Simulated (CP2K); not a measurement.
## NEXAFS of ethylene carbonate from linear-response TDDFT

Aim: the absorption lines of gas-phase ethylene carbonate (O K edge), atom by atom, and how they depend on functional, basis and the core-level correction.

Method: linear-response TDDFT with core-valence separation, all-electron GAPW, in CP2K 2026.2.

## (1) The structure

Bond lengths: O1–C2 1.219 Å, C2–O3 1.367 Å, O3–C4 1.415 Å, C4–C5 1.494 Å, C2–O6 1.367 Å, C5–O6 1.415 Å, C4–H7 1.093 Å, C4–H8 1.095 Å, C5–H9 1.093 Å, C5–H10 1.095 Å. Angles: O1–C2–O3 124.5°, O1–C2–O6 124.5°, O3–C2–O6 111.1°, C2–O3–C4 106.5°, O3–C4–C5 102.8°, O3–C4–H7 111.0°, O3–C4–H8 108.6°, C5–C4–H7 112.6°, C5–C4–H8 112.5°, H7–C4–H8 109.1°, C4–C5–O6 102.8°, C4–C5–H9 112.6°, C4–C5–H10 112.5°, O6–C5–H9 111.0°.

## (2) Geometry

The start structure is a rough guess, built from the bonding pattern.

run.inp

```
&GLOBAL
  PROJECT mol
  RUN_TYPE GEO_OPT
  PRINT_LEVEL LOW
&END GLOBAL
&MOTION
  &GEO_OPT
    OPTIMIZER BFGS
    MAX_ITER 60
    MAX_FORCE 6.0E-4
    MAX_DR 6.0E-3
    RMS_DR 3.0E-3
  &END GEO_OPT
&END MOTION
&FORCE_EVAL
  &DFT
    BASIS_SET_FILE_NAME BASIS_MOLOPT_UZH
    POTENTIAL_FILE_NAME POTENTIAL_UZH
    CHARGE 0
    &MGRID
      CUTOFF 320
      REL_CUTOFF 40
    &END MGRID
    &SCF
      EPS_SCF 1.0E-6
      MAX_SCF 60
    &END SCF
    &XC
      &XC_FUNCTIONAL PBE
      &END XC_FUNCTIONAL
    &END XC
  &END DFT
  &SUBSYS
    &CELL
      ABC 12 12 12
      PERIODIC XYZ
    &END CELL
    &TOPOLOGY
      &CENTER_COORDINATES
      &END CENTER_COORDINATES
    &END TOPOLOGY
    &COORD
      O     2.690100   -0.134500   -0.017900
      C     1.472800   -0.073700   -0.009800
      O     0.650700   -1.082100    0.408800
      C    -0.661900   -0.714300    0.029200
      C    -0.587700    0.776800   -0.020800
      O     0.749900    1.012000   -0.418100
      H    -1.395700   -1.073700    0.755600
      H    -0.879500   -1.156000   -0.949200
      H    -1.291600    1.208100   -0.737700
      H    -0.747100    1.237300    0.960100
    &END COORD
    &KIND O
      BASIS_SET TZV2P-MOLOPT-PBE-GTH-q6
      POTENTIAL GTH-PBE-q6
    &END KIND
    &KIND C
      BASIS_SET TZV2P-MOLOPT-PBE-GTH-q4
      POTENTIAL GTH-PBE-q4
    &END KIND
    &KIND H
      BASIS_SET TZV2P-MOLOPT-PBE-GTH-q1
      POTENTIAL GTH-PBE-q1
    &END KIND
  &END SUBSYS
&END FORCE_EVAL
```

On the command line:

```
$ OMP_NUM_THREADS=2 cp2k.psmp -i run.inp -o run.out
```

Numbers of over 12 decimals in the logs are rounded to 6 here.

Log:

```text
 [... set-up and first SCF ...]
    15 DIIS/Diag.  0.57E-06    1.1     0.00000051       -67.5104440786 -6.27E-12
  *** SCF run converged in    15 steps ***
  Electronic density on regular grids:        -34.0000000368       -0.0000000368
  Core density on regular grids:               33.9999999984       -0.0000000016
  Total charge density on r-space grids:       -0.0000000385
  Total charge density g-space grids:          -0.0000000385
  Overlap energy of the core charge distribution:               1.54303e-06
[...]
Total charge density on r-space grids:        0.0000000975
  Total charge density g-space grids:           0.0000000975
  Overlap energy of the core charge distribution:               1.60569e-06
  Self energy of the core charge distribution:               -170.245365
  Core Hamiltonian energy:                                     50.013303
  Hartree energy:                                              69.869873
  Exchange-correlation energy:                                -17.152710
  Total energy:                                               -67.514897
 ENERGY| Total FORCE_EVAL ( QS ) energy [hartree]            -67.514897
```

Run time: 10 min. Hardware: 2 threads of Arm Neoverse V1, shared host; peak memory 1 GiB; 17 min of CPU time.

The optimisation converged. Bond lengths (Å): O1–C2 1.205, C2–O3 1.383, C2–O6 1.377, O3–C4 1.449, C4–C5 1.531, C5–O6 1.450, C–H 1.095 to 1.099.

## (3) O K edge, PBEh(45%), aug-cc-pVDZ

One atom of each bonding pattern is excited: O1 (bonded to C) and O3 (bonded to 2 C), counted 2 times.

run.inp

```
&GLOBAL
  PROJECT mol
  RUN_TYPE ENERGY
  PRINT_LEVEL LOW
&END GLOBAL
&FORCE_EVAL
  &DFT
    BASIS_SET_FILE_NAME EMSL_BASIS_SETS
    POTENTIAL_FILE_NAME POTENTIAL
    AUTO_BASIS RI_XAS MEDIUM
    CHARGE 0
    &MGRID
      CUTOFF 300
      REL_CUTOFF 50
      NGRIDS 5
    &END MGRID
    &QS
      METHOD GAPW
    &END QS
    &POISSON
      PERIODIC NONE
      PSOLVER WAVELET
    &END POISSON
    &SCF
      SCF_GUESS ATOMIC
      EPS_SCF 1.0E-07
      MAX_SCF 60
    &END SCF
    &XC
      &XC_FUNCTIONAL
        &HYB_GGA_XC_PBEH
          _BETA 0.45
        &END HYB_GGA_XC_PBEH
      &END XC_FUNCTIONAL
      &HF
        FRACTION 0.45
        &MEMORY
          MAX_MEMORY 3600
        &END MEMORY
      &END HF
    &END XC
    &XAS_TDP
      &DONOR_STATES
        DEFINE_EXCITED BY_INDEX
        ATOM_LIST 1 3
        STATE_TYPES 1s 1s
        N_SEARCH 6
        LOCALIZE
      &END DONOR_STATES
      TAMM_DANCOFF T
      N_EXCITED 30
      GRID O 150 200
      &KERNEL
        RI_REGION 3
        &XC_FUNCTIONAL
          &HYB_GGA_XC_PBEH
            _BETA 0.45
          &END HYB_GGA_XC_PBEH
        &END XC_FUNCTIONAL
        &EXACT_EXCHANGE
          FRACTION 0.45
        &END EXACT_EXCHANGE
      &END KERNEL
    &END XAS_TDP
    &LOCALIZE
    &END LOCALIZE
  &END DFT
  &SUBSYS
    &CELL
      ABC 13 13 13
      PERIODIC NONE
    &END CELL
    &TOPOLOGY
      &CENTER_COORDINATES
      &END CENTER_COORDINATES
    &END TOPOLOGY
    &COORD
      O     2.715431   -0.130982   -0.152685
      C     1.514662   -0.075435   -0.074841
      O     0.694822   -1.095866    0.372523
      C    -0.683194   -0.728384    0.117198
      C    -0.616391    0.791537   -0.049591
      O     0.765278    1.025624   -0.422718
      H    -1.291391   -1.051315    0.969096
      H    -1.018564   -1.242031   -0.795204
      H    -1.260581    1.173712   -0.848409
      H    -0.820074    1.333141    0.884632
    &END COORD
    &KIND O
      BASIS_SET aug-cc-pVDZ
      POTENTIAL ALL
    &END KIND
    &KIND C
      BASIS_SET aug-cc-pVDZ
      POTENTIAL ALL
    &END KIND
    &KIND H
      BASIS_SET aug-cc-pVDZ
      POTENTIAL ALL
    &END KIND
  &END SUBSYS
&END FORCE_EVAL
```

Log:

```text
[banner, memory and clock lines left out]
 [... set-up lines ...]
 [... banner ...]
 TOTAL NUMBERS AND MAXIMUM NUMBERS
  Total number of            - Atomic kinds:                                   3
                             - Atoms:                                         10
                             - Shell sets:                                    68
                             - Shells:                                        74
                             - Primitive Cartesian functions:                130
                             - Cartesian basis functions:                    186
                             - Spherical basis functions:                    174
  Maximum angular momentum of the orbital basis functions:                     2
 SCF PARAMETERS         Density guess:                                    ATOMIC
                        max_scf:                                              60
                        max_scf_history:                                       0
                        max_diis:                                              4
                        eps_scf:                                        1.00E-07
                        eps_scf_history:                                0.00E+00
                        eps_diis:                                       1.00E-01
                        eps_eigval:                                     1.00E-05
                        level_shift [a.u.]:                             0.000000
                        Mixing method:                           DIRECT_P_MIXING
                        No outer SCF
 Extrapolation method: initial_guess
 Number of electrons:                                                         46
 Number of occupied orbitals:                                                 23
 Number of molecular orbitals:                                                23
 Number of orbital functions:                                                174
 Number of independent orbital functions:                                    174
 SCF WAVEFUNCTION OPTIMIZATION
  Step     Update method      Time    Convergence         Total energy    Change
     1 P_Mix/Diag. 0.40E+00   12.9     0.42706414      -343.6102647715 -3.44E+02
     2 P_Mix/Diag. 0.40E+00    2.9     0.24902204      -342.8024458145  8.08E-01
     3 P_Mix/Diag. 0.40E+00    2.9     0.15896674      -342.4426365699  3.60E-01
     4 P_Mix/Diag. 0.40E+00    2.9     0.10043621      -342.2738569543  1.69E-01
     5 P_Mix/Diag. 0.40E+00    2.9     0.06344038      -342.1900577932  8.38E-02
     6 DIIS/Diag.  0.56E-02    2.9     0.04692196      -342.1462622065  4.38E-02
     7 DIIS/Diag.  0.13E-02    2.9     0.00009075      -342.0902497294  5.60E-02
     8 DIIS/Diag.  0.12E-02    2.9     0.00111907      -342.0902505886 -8.59E-07
     9 DIIS/Diag.  0.86E-03    3.0     0.00039630      -342.0902544673 -3.88E-06
    10 DIIS/Diag.  0.29E-03    2.9     0.00016716      -342.0902554438 -9.76E-07
    11 DIIS/Diag.  0.17E-04    2.9     0.00001692      -342.0902555211 -7.74E-08
    12 DIIS/Diag.  0.97E-05    3.0     0.00000380      -342.0902555219 -7.96E-10
    13 DIIS/Diag.  0.58E-05    2.9     0.00000283      -342.0902555220 -8.73E-11
    14 DIIS/Diag.  0.36E-05    3.0     0.00000185      -342.0902555220 -1.93E-11
    15 DIIS/Diag.  0.72E-06    3.0     0.00000022      -342.0902555221 -5.74E-12
    16 DIIS/Diag.  0.28E-06    3.0     0.00000011      -342.0902555221  2.27E-13
    17 DIIS/Diag.  0.70E-07    2.9     0.00000002      -342.0902555221 -2.27E-13
  *** SCF run converged in    17 steps ***
  Electronic density on regular grids:        -34.8673596527       11.1326403473
  Core density on regular grids:               46.0000000000       -0.0000000000
  Hard and soft densities (Lebedev):         -207.9240337393     -196.7913928034
  Total Rho_soft + Rho1_hard - Rho1_soft      -46.0000005885
  Total charge density (r-space):              -0.0000005885
  Total Rho_soft + Rho0_soft (g-space):        -0.0000006772
  Overlap energy of the core charge distribution:               5.19255e-06
  Self energy of the core charge distribution:               -311.710496
  Core Hamiltonian energy:                                    -39.629095
  Hartree energy:                                             101.318352
  Exchange-correlation energy:                                -10.451437
  Hartree-Fock Exchange energy:                               -18.726727
  GAPW| Exc from hard and soft atomic rho1:                   -13.969669
  GAPW| local Eh = 1 center integrals:                        -48.921189
  Total energy:                                              -342.090256
  !===========================================================================!
  !                              XAS TDP                                      !
  !    Starting TDDFPT driven X-rays absorption spectroscopy calculations     !
  !===========================================================================!
  # Create and initialize the XAS_TDP environment
 LOCALIZE| The spread relative to a set of orbitals is computed
 LOCALIZE| Orbitals to be localized: Those with index between          1 and        6
 LOCALIZE| Spread defined by the Berry phase operator
 LOCALIZE| Optimal unitary transformation generated by Jacobi algorithm
  XAS_TDP| Reference calculation: Restricted Closed-Shell Kohn-Sham
  XAS_TDP| Tamm-Dancoff Approximation (TDA): On
  XAS_TDP| Transition Dipole Representation: VELOCITY
  XAS_TDP| EPS_PGF_XAS: 1.0E-05 (= EPS_PGF_ORB)
  XAS_TDP| EPS_FILTER: 1.0E-10
  XAS_TDP| Radial Grid(s) Info: Kind,  na,  nr
                                   O, 150, 200
  XAS_TDP| RI Region's Radius:  3.00 Ang
  XAS_TDP| XC Kernel Functional(s) used for the kernel:
 [... set-up lines ...]
  XAS_TDP| Exact Exchange Kernel: Yes
  EXACT_EXCHANGE| Scale: 0.450
  EXACT_EXCHANGE| Potential : Coulomb
  EXACT_EXCHANGE| EPS_SCREENING: 1.0E-08
  XAS_TDP| Overlap matrix occupation:  1.00
  # Localizing core orbitals for better identification
    Spread Functional     sum_in -w_i ln(|z_in|^2)    sum_in w_i(1-|z_in|^2)
                          sum_in w_i(1-|z_in|^2)/n
    Initial Spread (Berry) :                13.6096507870       12.3478790355
                                             2.0579798393
    Localization by iterative Jacobi rotation
    Localization  for spin   1 converged in      2 iterations
    Spread Functional     sum_in -w_i ln(|z_in|^2)    sum_in w_i(1-|z_in|^2)
                          sum_in w_i(1-|z_in|^2)/n
    Total Spread (Berry) :                   0.4555758204        0.4551659990
                                             0.0758609998
  # Diagonalize localized MOs wrt the KS matrix in the subspace of each excited
    atom for better donor state identification.
  # Assign the relevant subset of the    6  lowest energy MOs to excited atoms
                    Associated    Associated        Distance to   MO spread (Ang^2)
  Spin  MO index    atom index     atom kind    MO center (Ang)   -w_i ln(|z_ij|^2)
     1         1             3             O          1.179E-04           1.498E-02
     1         3             1             O          1.377E-04           1.498E-02
  # Integrating the xc kernel on the atomic grids ...
      Excited atom, natoms in RI_REGION:
                 1                    4
                 3                    9
  # Computing the RI 3-center Coulomb integrals ...
  # Computing the RI 3-center Exchange integrals for batch    1(/   1) of 2 atoms of kind: O
  # Start of calculations for donor state of type 1s for atom   1 of kind O
    The following localized MO(s) have been associated with the donor state(s)
    based on the overlap with the components of a minimal STO basis:
                                             Spin   MO index     overlap(sum)
                                                1          3          0.99603
    The next best overlap for spin 1 is 0.00000 for MO with index    1
    Mulliken population analysis retricted to the associated MO(s) yields:
                                                  Spin  MO index     charge
                                                     1         3      0.996
    Calculations done:
    First singlet XAS excitation energy (eV):                528.192502
  # Start of calculations for donor state of type 1s for atom   3 of kind O
    The following localized MO(s) have been associated with the donor state(s)
    based on the overlap with the components of a minimal STO basis:
                                             Spin   MO index     overlap(sum)
                                                1          1          0.99657
    The next best overlap for spin 1 is 0.00000 for MO with index    1
    Mulliken population analysis retricted to the associated MO(s) yields:
                                                  Spin  MO index     charge
                                                     1         1      0.997
    Calculations done:
    First singlet XAS excitation energy (eV):                531.900709
  !===========================================================================!
  !     End of TDDFPT driven X-rays absorption spectroscopy calculations      !
  !===========================================================================!
 ENERGY| Total FORCE_EVAL ( QS ) energy [hartree]           -342.090256
```

The job ended after 70 s (2 threads; peak memory 1.8 GiB; 2 min of CPU time).

174 basis functions. The leading line of an atom is its first one with 35 % of the strongest within 2.5 eV of its lowest line over the strength cut. The first lines with a strength over 0.0015, states within 0.01 eV together:

```csv
atom,energy (eV),states,"strength, one atom"
O1 (bonded to C),528.19,1,0.0386
,531.27,1,0.0015
,532.93,1,0.0033
,533.18,1,0.0074
,534.14,1,0.0058
,535.44,1,0.0057
,535.61,2,0.0058
"O3 (bonded to 2 C), 2 alike",531.90,1,0.0204
,532.01,1,0.0221
,532.97,1,0.0067
,533.87,1,0.0231
,533.98,1,0.0066
,534.89,1,0.0081
,535.18,1,0.0065
```

On this uncorrected scale the thresholds (GW2X ionisation energy less its shift, from the run below) lie at O1 533.0 and O3 535.0 eV; lines above them are discretised continuum.

Broadened with Gaussians of full width 0.5 eV, alike atoms added (oscillator strength per eV; rows of zeros left out):

```csv
E (eV),sum,O1,O3
527.75,0.008,0.008,0.000
528.00,0.048,0.048,0.000
528.25,0.070,0.070,0.000
528.50,0.026,0.026,0.000
528.75,0.002,0.002,0.000
531.00,0.001,0.001,0.000
531.25,0.004,0.003,0.001
531.50,0.020,0.002,0.018
531.75,0.102,0.002,0.099
532.00,0.153,0.002,0.151
532.25,0.064,0.001,0.063
532.50,0.011,0.002,0.009
532.75,0.021,0.006,0.015
533.00,0.041,0.016,0.025
533.25,0.029,0.017,0.012
533.50,0.031,0.008,0.024
533.75,0.095,0.004,0.091
534.00,0.107,0.010,0.097
534.25,0.040,0.011,0.029
534.50,0.013,0.004,0.008
534.75,0.033,0.004,0.029
535.00,0.055,0.004,0.051
535.25,0.057,0.010,0.047
535.50,0.049,0.022,0.027
535.75,0.033,0.022,0.011
536.00,0.022,0.015,0.007
536.25,0.017,0.009,0.008
536.50,0.011,0.005,0.006
536.75,0.008,0.003,0.005
537.00,0.015,0.001,0.014
537.25,0.025,0.002,0.023
537.50,0.034,0.011,0.023
537.75,0.040,0.018,0.023
538.00,0.034,0.013,0.021
538.25,0.019,0.007,0.012
538.50,0.009,0.003,0.006
```

## (4) GW2X correction, O K edge

Changed: GW2X switched on. The orbitals of the earlier run with this functional and basis are copied in, so most of the SCF is skipped.

run.inp: that of step 3 with these lines changed.

```diff
@@ -24,3 +24,3 @@
     &SCF
-      SCF_GUESS ATOMIC
+      SCF_GUESS RESTART
       EPS_SCF 1.0E-07
@@ -63,2 +63,4 @@
       &END KERNEL
+      &GW2X
+      &END GW2X
     &END XAS_TDP
```

Log:

```text
 [... SCF ...]
 Total energy:                                              -342.090256
 [...]
  # Start of calculations for donor state of type 1s for atom   1 of kind O
    The following localized MO(s) have been associated with the donor state(s)
    based on the overlap with the components of a minimal STO basis:
                                             Spin   MO index     overlap(sum)
                                                1          3          0.99603
    The next best overlap for spin 1 is 0.00000 for MO with index    1
    Mulliken population analysis retricted to the associated MO(s) yields:
                                                  Spin  MO index     charge
                                                     1         3      0.996
    - GW2X correction for donor MO with spin  1 and MO index    3:
                             iteration                convergence (eV)
                                     1                       16.629895
                                     2                        4.643756
                                     3                        0.124961
                                     4                        0.000074
      Final GW2X shift for this donor MO (eV):   5.123210
    Calculations done:
    First singlet XAS excitation energy (eV):                533.315711
    Ionization potentials for XPS (GW2X):                    538.099932
  # Start of calculations for donor state of type 1s for atom   3 of kind O
    The following localized MO(s) have been associated with the donor state(s)
    based on the overlap with the components of a minimal STO basis:
                                             Spin   MO index     overlap(sum)
                                                1          1          0.99657
    The next best overlap for spin 1 is 0.00000 for MO with index    1
    Mulliken population analysis retricted to the associated MO(s) yields:
                                                  Spin  MO index     charge
                                                     1         1      0.997
    - GW2X correction for donor MO with spin  1 and MO index    1:
                             iteration                convergence (eV)
                                     1                       17.313420
                                     2                        4.338476
                                     3                        0.100449
                                     4                        0.000045
      Final GW2X shift for this donor MO (eV):   4.760382
    Calculations done:
    First singlet XAS excitation energy (eV):                536.661091
    Ionization potentials for XPS (GW2X):                    539.728996
  !===========================================================================!
  !     End of TDDFPT driven X-rays absorption spectroscopy calculations      !
  !===========================================================================!
 ENERGY| Total FORCE_EVAL ( QS ) energy [hartree]           -340.557372
```

Wall time 26 s (2 threads); peak memory 1.8 GiB; 45 s of CPU time.

The closing ENERGY line (-340.557 Ha) differs from the SCF total energy (-342.090 Ha); it is printed after the GW2X step and isn't used here.

Against PBEh(45%) in aug-cc-pVDZ, the leading lines move by +5.13 eV (O1, to 533.32) and +4.76 eV (O3, to 536.66).

```csv
atom,GW2X shift (eV),core ionisation energy (eV),leading line (eV),term value (eV)
O1,5.12,538.10,533.32,4.78
O3,4.76,539.73,536.66,3.07
```

(Part 1 of 2 ends here.)

[Banner, clock and machine lines of the logs are left out without a mark of their own.]

[Logs are printed without paths, hosts, clocks, repeated set-up lines and the standing remarks that a program may print on its own settings, such as how far it seeks lower states.]

[Hosts, paths, dates, database ids (printed as entryN), source tags and the programs' standing remarks are cut or masked in the printed files.]
